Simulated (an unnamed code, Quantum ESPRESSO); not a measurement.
Entries from a set of simulations; values are calculated unless marked as measured.

```json
{"subject": "Evanescent states of C, diamond type, lattice constant set to 3.677 Å", "lattice_ang": [[2.6, 0.0, 0.0], [0.0, 2.6, 0.0], [0.0, 0.0, 3.677]], "atoms": [["C", 0.0, 0.0, 0.0], ["C", 0.5, 0.0, 0.25], ["C", 0.5, 0.5, 0.5], ["C", 0.0, 0.5, 0.75]], "method": "plane-wave DFT, PBE, GBRV ultrasoft pseudopotentials (and 2 further levels or steps)", "program": "Quantum ESPRESSO 7.5 and the unnamed code", "settings_of_one_run": "cutoff 40 Ry, fixed occupations, nbnd 12, SCF threshold 1.00e-9 Ry, gbrv-pbe-1.5 potentials, 8×8×6 k-mesh", "notes": "A semilocal gap is too small, often by a third to a half and by more in narrow-gap crystals, so real barriers decay faster.", "results": {"gap_on_the_scf_mesh": "3.95 eV", "smallest_kappa_at_mid_gap_among_the_four_k_points_at_the_zone_centre": "0.305 Å⁻¹", "peak_of_the_smallest_kappa_in_the_stop_band_at_the_zone_centre": "0.313 Å⁻¹", "energy_of_the_peak_at_the_zone_centre_over_the_highest_filled_level": "2.56 eV", "peak_at_the_zone_centre_by_dft": "0.313 Å⁻¹"}}
```

Measured cost of this study's runs, whether or not they are used above (PBE, C, 4 atoms), on shared hosts:

| program | run | k-mesh | cutoff | hardware | wall time |
| --- | --- | --- | --- | --- | --- |
| unnamed code | SCF and transmission | 8×8×6 | 420 eV | 2 threads of Arm Neoverse N1 | 6.2 s |

Each time is that of one step. Some steps read the files of earlier runs, which need not all be listed here.

[Logs are printed without paths, hosts, clocks, repeated set-up lines and the standing remarks that a program may print on its own settings, such as how far it seeks lower states.]

[Hosts, paths, dates, database ids (printed as entryN), source tags and the programs' standing remarks are cut or masked in the printed files.]

[Maps of the electrostatic potential energy from the unnamed code leave out the sawtooth potential of an applied field or a dipole correction, so their vacuum need not be flat; planar profiles and work functions include it.]
